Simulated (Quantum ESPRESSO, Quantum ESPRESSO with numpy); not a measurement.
# ZnS (2H polytype, cell built by hand): Seebeck coefficient, 300 K against p-type doping, fitted and tested on a withheld row

System: ZnS (2H polytype, cell built by hand), 2 Zn and 2 S in the cell, space group P6_3mc. Cell as run: a = 3.778, b = 3.778, c = 6.201 Å, angles 90.0, 90.0, 120.0°, 4 atoms. From the study “Carriers in ZnS (2H polytype, cell built by hand)”.

Method: DFT PBEsol, scalar-relativistic, plane waves, GBRV ultrasoft pseudopotentials (Quantum ESPRESSO 7.5). Settings shared by all rows: cutoff 45 Ry. Semilocal functionals usually give gaps that are too small, and light masses that are too light along with them. The cell was built by hand with ideal stacking and relaxed free-standing, without a substrate.

Mean of the diagonal.

Computed values, one withheld:

```
p-type doping (cm⁻³)  Seebeck coefficient, 300 K (μV/K)
            1.000e17                              760.9
            1.000e18                              562.6
            3.000e18                              468.2
            1.000e19                                  ?
            3.000e19                              273.6
            1.000e20                              179.8
            3.000e20                              111.7
            1.000e21                               64.2
```

Q: Choose a law, fit it, and give the withheld Seebeck coefficient, 300 K (p-type doping = 1.000e19 cm⁻³).

**Law.** For a non-degenerate semiconductor the Seebeck coefficient moves by (k/e) ln 10 = 198 μV/K for each decade of carriers, a straight line in log10 n. Only rows with |S| over 200 μV/K (a picked bound, near the onset of degeneracy) and past any maximum of |S| are used. In symbols, S = c0 + c1 log10 n, with Seebeck coefficient, 300 K in μV/K.

**Fit.** Least squares on 4 rows: the means are 18.2385 for log10 n and 516.325 for the value; the sums about the means are Sxx = 3.18153 and Sxy = -626.035. So c1 = Sxy/Sxx = -196.772 and c0 = 516.325 − c1 × 18.2385 = 4105.15.

```csv
p-type doping (cm⁻³),log10 n,computed,fit,computed − fit
1.000e17,17,760.9,760.03,0.87
1.000e18,18,562.6,563.25,-0.65
3.000e18,18.477,468.2,469.39,-1.19
3.000e19,19.477,273.6,272.62,0.98
```

The slope is -197 μV/K a decade, 99 % of the non-degenerate 198.

**Prediction.** At p-type doping = 1.000e19 cm⁻³, log10 n = 19, so the law predicts 366.48 μV/K. The computed value is 365.4 μV/K, 1.08 below the prediction (0.3 % of it). The row lies between fitted rows, so this is an interpolation. The miss is about equal to the rms residual of the fit, 0.95.

Measured cost of this study's runs, whether or not they are used above (Quantum ESPRESSO's pw.x, PBEsol, ZnS, 4 atoms, cutoff 45 Ry), all on 4 MPI ranks of Intel Xeon at 2.70GHz, shared host:

| run | k-mesh | dense mesh | runs | wall time |
| --- | --- | --- | --- | --- |
| SCF | 6×6×4 | – | 1 | 14 s |
| cell relaxation | 9×9×4 | – | 1 | 2.9 min |
| SCF | 9×9×4 | – | 1 | 24 s |
| states at fixed density | 18×18×8 | 18×18×8 | 1 | 48 s |
| bands at fixed density | – | – | 2 | 21 to 32 s each |

Each time is that of one step. Some steps read the files of earlier runs, which need not all be listed here.

[Launcher and loader lines and one remark on files are left out of these logs.]

[Logs are printed without paths, hosts, clocks, repeated set-up lines and the standing remarks that a program may print on its own settings, such as how far it seeks lower states.]

[Hosts, paths, dates, database ids (printed as entryN), source tags and the programs' standing remarks are cut or masked in the printed files.]
